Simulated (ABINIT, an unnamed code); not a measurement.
# AlGaP2 (zincblende [001] superlattice) (P-4m2): one GW calculation in two programs, part 2 of 2

Wanted: a cross-check of GW on AlGaP2 (zincblende [001] superlattice) (P-4m2) between programs and kinds of potentials.

ABINIT 10.8.3 and the unnamed code; LDA and many-body steps on it, plane waves. Known limits of the many-body steps: not at the basis limit; no spin-orbit coupling; coarse k mesh.

So far. Step 3 (Screening, 4×4×1 mesh, 204 bands, screening to 141.5 eV): Local fields lower ε∞ by 11 %. On a Γ-centred mesh this coarse the value itself is usually too large, while a short band sum pulls it down. Step 4 (ABINIT, norm-conserving, Godby-Needs plasmon pole): The gap on the mesh goes from 1.37 eV to 2.13 eV, a correction of +0.76 eV.

The structure was built from a prototype and need not be the compound's stable phase.

## (5) the unnamed code, norm-conserving, Godby-Needs plasmon pole

This step: unnamed code; G0W0 on LDA, plane waves, norm-conserving pseudopotentials.

Now the one-shot GW correction: screening in the RPA, then the self-energy of the levels asked for.

The input, input.yaml:

```yaml
crystal:
  lattice:
    - [3.8306880266, 0.0, 0.0]
    - [0.0, 3.8306880266, 0.0]
    - [0.0, 0.0, 10.8117219548]
  atoms:
    - { symbol: Ga, position: [0.0, 0.0, 0.0634413877] }
    - { symbol: P, position: [0.5, 0.0, 0.1875] }
    - { symbol: Ga, position: [0.5, 0.5, 0.3115586123] }
    - { symbol: P, position: [0.0, 0.5, 0.4361036977] }
    - { symbol: Al, position: [0.0, 0.0, 0.5616121152] }
    - { symbol: P, position: [0.5, 0.0, 0.6875] }
    - { symbol: Al, position: [0.5, 0.5, 0.8133878848] }
    - { symbol: P, position: [0.0, 0.5, 0.9388963023] }
kpoints:
  mp_grid: { grid: [4, 4, 1] }
hamiltonian:
  xc: lda
  pseudopotentials: { kind: nc, accuracy: stringent }
scf:
  occupations: { method: fixed }
gw:
  n_empty_bands: 170
  ecut_chi: 141.5
  qp_bands: [v2, c2]
  qp_kpoints: [[0.0, 0.0, 0.0], [0.5, 0.5, 0.0]]
  screening: { model: godby_needs }
  pair_densities: pseudo
  plasmon_pole_fit_frequency: 24.3101
basis:
  ecutwfc: 1224.51
```

Launch:

```
dft run input.yaml --threads 4 --pin off --max-ram 17510MiB --backend cpu --events-out ev --progress --plain --runs-dir out
```

Numbers of over 12 decimals in the logs are rounded to 6 here.

Output:

```text
Warning: basis.ecutwfc = 1224.51 eV is below the records' recommended 1551.049016 eV, and the density's cutoff is lower with it unless basis.ecutrho_ratio is high enough to keep the records' density cutoff: compare with a run at a higher cutoff
Engine: dft, aarch64-unknown-linux-gnu
Pseudopotentials: kind: nc
Pseudopotential: Ga, nc, valence charge 21, recommended cutoff 1551.049016 eV (normal), Ga.nc.paw (PseudoDojo's, or run here from an input of PseudoDojo's; its table is named by hamiltonian.pseudopotentials.accuracy)
Pseudopotential: P, nc, valence charge 5, recommended cutoff 653.07327 eV (normal), P.nc.paw (PseudoDojo's, or run here from an input of PseudoDojo's; its table is named by hamiltonian.pseudopotentials.accuracy)
Pseudopotential: Al, nc, valence charge 3, recommended cutoff 598.650497 eV (normal), Al.nc.paw (PseudoDojo's, or run here from an input of PseudoDojo's; its table is named by hamiltonian.pseudopotentials.accuracy)
Functional definition: SPW92
  exchange = slater_x
  correlation = pw_c
Crystal: 8 atoms, lattice volume = 158.653 Å³
Basis set: ecut = 1224.51 eV, 15521 PW (Γ)
Bands: 42, of which v1, the nominal top of the filled ones, is band 34 counted from 1 (33 counted from 0)
Symmetry: 8 space group operations
Space group: P-4m2 (ITA 115), of the structure as read, at distance tolerance 5.4e-5 Å
k-points: 6 of 16
Non-local potential: Ga, projectors of the file, l = 0: 2, l = 1: 2, l = 2: 2
Non-local potential: P, projectors of the file, l = 0: 2, l = 1: 2, l = 2: 2
Non-local potential: Al, projectors of the file, l = 0: 2, l = 1: 2, l = 2: 2
Initial density: superposition of atomic densities (chi_scale 0.1, normalization cell, long waves kept (reshape's long-wave potential 0.16 eV rms))
Initial wavefunctions: pseudopotential atomic-orbital guess
Functional: x = slater, c = lda
SCF iter   1: F=—  HF=-14384.117949 eV  |F-HF|=—  |Δ(HF+E_count)|=         —  Δρ=4.52e-2  dr2=3.40e0  ethr=3.10e-3  ⟨swp⟩=5.2  Hψ=870  notcnv=0  defer=33
preconditioner: auto → Resta (q_TF=auto, 2.369 Å⁻¹)  ε∞=3.9  [insulator: Δε(μ)=1.981 eV  Ē_g=12.547 eV  n_scr=32 (ndim 8)  ℏωp=21.3 eV  f_vac=0.000  ε∞_Penn≈3.9]
SCF iter   2: F=—  HF=-14383.331266 eV  |F-HF|=—  |Δ(HF+E_count)|=   7.87e-1  Δρ=2.48e-2  dr2=9.55e-1  ethr=3.10e-3  ⟨swp⟩=2.5  Hψ=352  notcnv=0  defer=35
SCF iter   3: F=—  HF=-14383.058085 eV  |F-HF|=—  |Δ(HF+E_count)|=   2.73e-1  Δρ=2.68e-3  dr2=1.42e-2  ethr=1.40e-3  ⟨swp⟩=2.7  Hψ=327  notcnv=0  defer=35
SCF iter   4: F=—  HF=-14383.059668 eV  |F-HF|=—  |Δ(HF+E_count)|=   1.58e-3  Δρ=7.60e-4  dr2=8.44e-4  ethr=2.09e-5  ⟨swp⟩=2.7  Hψ=343  notcnv=0  defer=36
SCF iter   5: F=—  HF=-14383.060014 eV  |F-HF|=—  |Δ(HF+E_count)|=   3.46e-4  Δρ=1.21e-4  dr2=9.12e-5  ethr=1.24e-6  ⟨swp⟩=2.0  Hψ=277  notcnv=0  defer=36
SCF iter   6: F=—  HF=-14383.060004 eV  |F-HF|=—  |Δ(HF+E_count)|=   1.01e-5  Δρ=4.65e-5  dr2=2.25e-6  ethr=1.34e-7  ⟨swp⟩=2.0  Hψ=274  notcnv=0  defer=35
SCF iter   7: F=—  HF=-14383.060005 eV  |F-HF|=—  |Δ(HF+E_count)|=   8.95e-7  Δρ=1.45e-5  dr2=1.73e-7  ethr=3.31e-9  ⟨swp⟩=2.0  Hψ=386  notcnv=0  defer=35
SCF iter   8: F=-14383.060005 eV  HF=-14383.060005 eV  |F-HF|=3.57e-8  |Δ(HF+E_count)|=   1.62e-8  Δρ=8.85e-6  dr2=4.55e-8  ethr=1.47e-10  ⟨swp⟩=13.8  Hψ=1297  notcnv=0
SCF 1 converged in 8 iterations: F = -14383.060005 eV  dr2 = 4.55e-8
NSCF: frozen V_eff on 6 k-points
G₀W₀ screening: q 1/6
[... further progress lines ...]
NSCF: frozen V_eff on 1 k-points
NSCF: frozen V_eff on 1 k-points
[...]
SCF converged after 8 iterations
Free energy (F): -14383.060005 eV
Harris-Foulkes:  -14383.060005 eV  (|F-HF|=3.57e-8)
Internal energy: -14383.060005 eV  (E = F + TS)
E sigma→0 (E₀):  -14383.060005 eV
Fermi energy:    6.687469 eV
--- Per-component energies (eV) ---
  E_band       = -1686.168227
  E_kinetic    = 6858.567197
  E_local      = -20857.248782  (includes V_loc(G=0)·N_el)
  E_nonlocal   = -3084.567273
  E_hartree    = 8630.368453
  E_xc         = -1659.802947
  E_vxc        = -1863.629190  (∫ρ·V_xc dr)
  E_ewald      = -4270.376653
  E_smearing   = -0.000000  (= −TS)
  E_closure    = -0.000000  (closes the sum)
  Σ components = -14383.060005   (vs F -14383.060005, Δ=0.00e0)
--- Band table (eV; the first three rows and the last of 6) ---
  k-point 0: bands = [... 30 lower, 5.1322, 6.6802, 6.6875, 6.6875, 8.0730, 8.5639, 8.8042, 9.1190, ... 4 higher]
  k-point 1: bands = [... 30 lower, 5.3753, 5.3928, 5.4901, 6.4702, 8.7928, 9.5709, 9.6995, 10.3979, ... 4 higher]
  k-point 2: bands = [... 30 lower, 5.7017, 5.7046, 5.7096, 5.7187, 8.7451, 8.7800, 10.1023, 10.1103, ... 4 higher]
  k-point 5: bands = [... 30 lower, 4.2008, 4.2026, 4.2075, 4.2075, 8.0558, 8.1036, 8.6476, 8.6476, ... 4 higher]
--- G₀W₀: ω_p = 24.3101 eV, 16 q-points, 170 empty bands' worth ---
  eigenvalues of the whole cell's RPA ε∞ on this k-mesh (on a slab, of 1 + 4πα/V) = 10.2876, 12.0698, 12.0698; static W/v taken at q = 0 is 0.088957
  GN-PPA: 567240/5951609 pairs with Re ω̃² < 0 across q-mesh
    ik  band        ε_KS         Σx   Σc(E_QP)       V_xc       Z   E_QP_lin       E_QP  E_QP is
     0    33      6.6875   -14.8596     1.7085   -12.6511  0.7715     6.1858     6.1874  root
     0    34      6.6875   -14.8596     1.7085   -12.6511  0.7715     6.1858     6.1874  root
     0    35      8.0730    -5.2111    -3.7372    -9.2237  0.7977     8.3490     8.3484  root
     0    36      8.5639    -6.4474    -3.7725   -10.7025  0.7929     9.0481     9.0464  root
     5    33      4.2075   -14.4611     2.4491   -11.4363  0.7584     3.6313     3.6318  root
     5    34      4.2075   -14.4611     2.4491   -11.4363  0.7584     3.6313     3.6318  root
     5    35      8.0558    -5.2776    -3.6782    -9.2327  0.7983     8.3333     8.3328  root
     5    36      8.1036    -5.3584    -3.6837    -9.3190  0.7983     8.3810     8.3805  root
```

Elapsed: 66 s, on 4 threads of Arm Neoverse V1, shared host; peak memory 3 GiB.

Reading the cycles: dr2 is the Hartree energy of the density residual (eV), the measure of convergence; HF is the Harris–Foulkes estimate of the energy, which meets the free energy F at convergence.

Numbers from this step:

- G0W0 gap on the points computed: 2.145 eV
- starting gap on the mesh: 1.368 eV
- Z at the valence top: 0.7715
- Z at the conduction bottom: 0.7983
- k of the valence top: 0, 0, 0
- k of the conduction bottom: -0.5, -0.5, 0
- gap by the linearised equation: 2.147 eV

Against G0W0 in ABINIT (4×4×1 mesh, 204 bands, screening to 141.5 eV, Godby-Needs plasmon pole), the gap moves by +0.016 eV.

## (6) the unnamed code, PAW, contour deformation

This step: G0W0 on LDA, plane waves, PAW.

input.yaml, as its differences from that of step 5:

```diff
@@ -18,3 +18,2 @@
   xc: lda
-  pseudopotentials: { kind: nc, accuracy: stringent }
 scf:
@@ -26,6 +25,2 @@
   qp_kpoints: [[0.0, 0.0, 0.0], [0.5, 0.5, 0.0]]
-  screening: { model: godby_needs }
-  pair_densities: pseudo
-  plasmon_pole_fit_frequency: 24.3101
-basis:
-  ecutwfc: 1224.51
+  screening: { model: contour_deformation }
```

Output:

```text
[...]
Crystal: 8 atoms, lattice volume = 158.653 Å³
Basis set: ecut = 420 eV, 3061 PW (Γ)
Bands: 34, of which v1, the nominal top of the filled ones, is band 26 counted from 1 (25 counted from 0)
Symmetry: 8 space group operations
[...]
k-points: 6 of 16
[...]
SCF iter   1: F=—  HF=-11347.422286 eV  |F-HF|=—  |Δ(HF+E_count)|=         —  Δρ=5.24e-3  dr2=4.74e-2  ethr=1.77e-3  ⟨swp⟩=6.3  Hψ=840  notcnv=0  defer=32
[...]
SCF iter   7: F=-11347.409193 eV  HF=-11347.409193 eV  |F-HF|=6.53e-9  |Δ(HF+E_count)|=   1.11e-7  Δρ=5.26e-6  dr2=5.57e-8  ethr=1.92e-10  ⟨swp⟩=11.7  Hψ=1125  notcnv=0
SCF 1 converged in 7 iterations: F = -11347.409193 eV  dr2 = 5.57e-8
[...]
NSCF: frozen V_eff on 6 k-points
G₀W₀ screening: q 1/6
[... further progress lines ...]
[...]
SCF converged after 7 iterations
Free energy (F): -11347.409193 eV
[...]
Internal energy: -11347.409193 eV  (E = F + TS)
E sigma→0 (E₀):  -11347.409193 eV
Fermi energy:    6.135879 eV
[...]
--- Band table (eV; the first three rows and the last of 6) ---
  k-point 0: bands = [... 22 lower, 4.5804, 6.1282, 6.1359, 6.1359, 7.5130, 8.0060, 8.2555, 8.5621, ... 4 higher]
  k-point 1: bands = [... 22 lower, 4.8242, 4.8411, 4.9380, 5.9188, 8.2334, 9.0206, 9.1472, 9.8511, ... 4 higher]
  k-point 2: bands = [... 22 lower, 5.1502, 5.1533, 5.1586, 5.1677, 8.1970, 8.2323, 9.5461, 9.5546, ... 4 higher]
  k-point 5: bands = [... 22 lower, 3.6502, 3.6511, 3.6562, 3.6562, 7.4950, 7.5431, 8.0889, 8.0889, ... 4 higher]
--- G₀W₀: contour deformation, 6 samples at zero and on the imaginary axis and 1 off it, 16 q-points, 170 empty bands' worth ---
[...]
0    25      6.1359   -16.8158     1.6812   -14.9748  0.7612     5.9757     5.9760  root
     0    26      6.1359   -16.8158     1.6812   -14.9748  0.7612     5.9757     5.9760  root
     0    27      7.5130    -6.0229    -3.7110   -10.1601  0.7871     7.9413     7.9392  root
     0    28      8.0060    -7.3146    -3.7818   -11.7179  0.7827     8.6322     8.6275  root
     5    25      3.6562   -15.9365     2.4413   -13.2133  0.7401     3.3727     3.3742  root
     5    26      3.6562   -15.9365     2.4413   -13.2133  0.7401     3.3727     3.3742  root
     5    27      7.4950    -6.0280    -3.6525   -10.0978  0.7879     7.9143     7.9123  root
     5    28      7.5431    -6.1571    -3.6568   -10.2298  0.7882     7.9610     7.9591  root
```

The job ended after 28 s (4 threads; peak memory 1.1 GiB).

This step gave:

```yaml
g0w0_gap_on_the_points_computed: 1.936 eV
starting_gap_on_the_mesh: 1.359 eV
z_at_the_valence_top: 0.7612
z_at_the_conduction_bottom: 0.7879
k_of_the_valence_top: 0, 0, 0
k_of_the_conduction_bottom: -0.5, -0.5, 0
gap_by_the_linearised_equation: 1.939 eV
```

Against G0W0 in ABINIT (4×4×1 mesh, 204 bands, screening to 141.5 eV, Godby-Needs plasmon pole), the gap moves by −0.193 eV.

## (7) the unnamed code, norm-conserving, contour deformation

This step: G0W0 on LDA, plane waves, norm-conserving pseudopotentials.

input.yaml, as its differences from that of step 6:

```diff
@@ -18,2 +18,3 @@
   xc: lda
+  pseudopotentials: { kind: nc, accuracy: stringent }
 scf:
@@ -26 +27,4 @@
   screening: { model: contour_deformation }
+  pair_densities: pseudo
+basis:
+  ecutwfc: 1224.51
```

Output:

```text
[...]
Crystal: 8 atoms, lattice volume = 158.653 Å³
Basis set: ecut = 1224.51 eV, 15521 PW (Γ)
Bands: 42, of which v1, the nominal top of the filled ones, is band 34 counted from 1 (33 counted from 0)
Symmetry: 8 space group operations
[...]
k-points: 6 of 16
[...]
0    35      8.0730    -5.2111    -3.7038    -9.2237  0.7864     8.3829     8.3818  root
     0    36      8.5639    -6.4474    -3.7626   -10.7025  0.7821     9.0593     9.0564  root
     5    33      4.2075   -14.4611     2.4999   -11.4363  0.7381     3.6771     3.6826  root
     5    34      4.2075   -14.4611     2.4999   -11.4363  0.7381     3.6771     3.6826  root
     5    35      8.0558    -5.2776    -3.6447    -9.2327  0.7872     8.3673     8.3663  root
     5    36      8.1036    -5.3584    -3.6519    -9.3190  0.7875     8.4134     8.4123  root
[key lines of the parts left out:]
SCF converged after 8 iterations
Free energy (F): -14383.060005 eV
Fermi energy:    6.687469 eV
```

Wall time 76 s (4 threads); peak memory 3 GiB; 5 min of CPU time.

Numbers from this step:

```
G0W0 gap on the points computed : 2.166 eV
starting gap on the mesh        : 1.368 eV
k of the valence top            : 0, 0, 0
k of the conduction bottom      : -0.5, -0.5, 0
gap by the linearised equation  : 2.169 eV
```

Against G0W0 in the unnamed code (4×4×1 mesh, 196 bands, screening to 141.5 eV, contour deformation), the gap moves by +0.229 eV.

## (8) The runs together

Times are wall times on the hardware named with each run, good to a factor of about two.

```
                                              run   mesh  bands  screening cutoff (eV)  DFT gap (eV)  gap on the mesh (eV)  direct (eV)  ε∞ used     time
ABINIT, norm-conserving, Godby-Needs plasmon pole  4×4×1    204                  141.5         1.370                 2.129        2.143    11.77        -
unnamed code, norm-conserving, Godby-Needs plasmon pole  4×4×1    204                  141.5         1.368                 2.145            -    11.48     66 s
                unnamed, PAW, contour deformation  4×4×1    196                  141.5         1.359                 1.936            -    11.48     28 s
    unnamed, norm-conserving, contour deformation  4×4×1    204                  141.5         1.368                 2.166            -    11.48     76 s
```

## (9) Summary of results

```json
{
  "ABINIT, norm-conserving, Godby-Needs plasmon pole": "2.129 eV",
  "unnamed code, norm-conserving, Godby-Needs plasmon pole": "2.145 eV",
  "unnamed code, PAW, contour deformation": "1.936 eV",
  "unnamed code, norm-conserving, contour deformation": "2.166 eV",
  "known limits": "not at the basis limit; no spin-orbit coupling; coarse k mesh"
}
```

What this shows: unnamed code, norm-conserving, Godby-Needs plasmon pole lies +0.016 eV from ABINIT, norm-conserving, Godby-Needs plasmon pole; the starts differ by −0.001 eV and the shifts by +0.018 eV. The unnamed code, PAW, contour deformation lies −0.193 eV from ABINIT, norm-conserving, Godby-Needs plasmon pole; the starts differ by −0.011 eV and the shifts by −0.182 eV. The unnamed code, norm-conserving, contour deformation lies +0.037 eV from ABINIT, norm-conserving, Godby-Needs plasmon pole; the starts differ by −0.001 eV and the shifts by +0.038 eV. Rows with PAW differ in potentials and in the treatment of core-valence exchange; only pairs with norm-conserving files and the same frequency model test the programs themselves. The unnamed code builds its density on the GW mesh itself and its time holds the whole chain; ABINIT read a density from a denser mesh. Bands and cutoff are finite, so the gap is not at the basis limit. The miss can reach some tenths of an eV and take either sign; the mesh is an error of its own. In the G0W0 runs levels were corrected at 2 k points alone, so a gap called «on the mesh» is the least over those, and an edge elsewhere would be missed. The 4×4×1 mesh is coarse for this cell (its supercell is 11 Å along the shortest edge). The RPA ε∞ on it, from the LDA start, is 10.29 and 12.07; such meshes misread the long-range screening, most where the gap is narrow. The many-body steps are scalar-relativistic: spin-orbit coupling is not in them.

[Paths, hosts, dates, memory and timing lines, banners, echoed tables and standing remarks are left out of the program output.]

[Logs are printed without paths, hosts, clocks, repeated set-up lines and the standing remarks that a program may print on its own settings, such as how far it seeks lower states.]

[Runs of the session that timed out or met a known fault of the program may be left out.]

[Hosts, paths, dates, database ids (printed as entryN), source tags and the programs' standing remarks are cut or masked in the printed files.]

[G0W0 gaps are taken among the corrected bands and points alone; a level outside them can change the order at an edge.]

[Where the unnamed code stands beside ABINIT at settings called matched, ABINIT's density can come from a denser mesh and the files from another edition; pairs whose starting gaps differed by over 0.03 eV were left out, so agreement reads better than it is.]
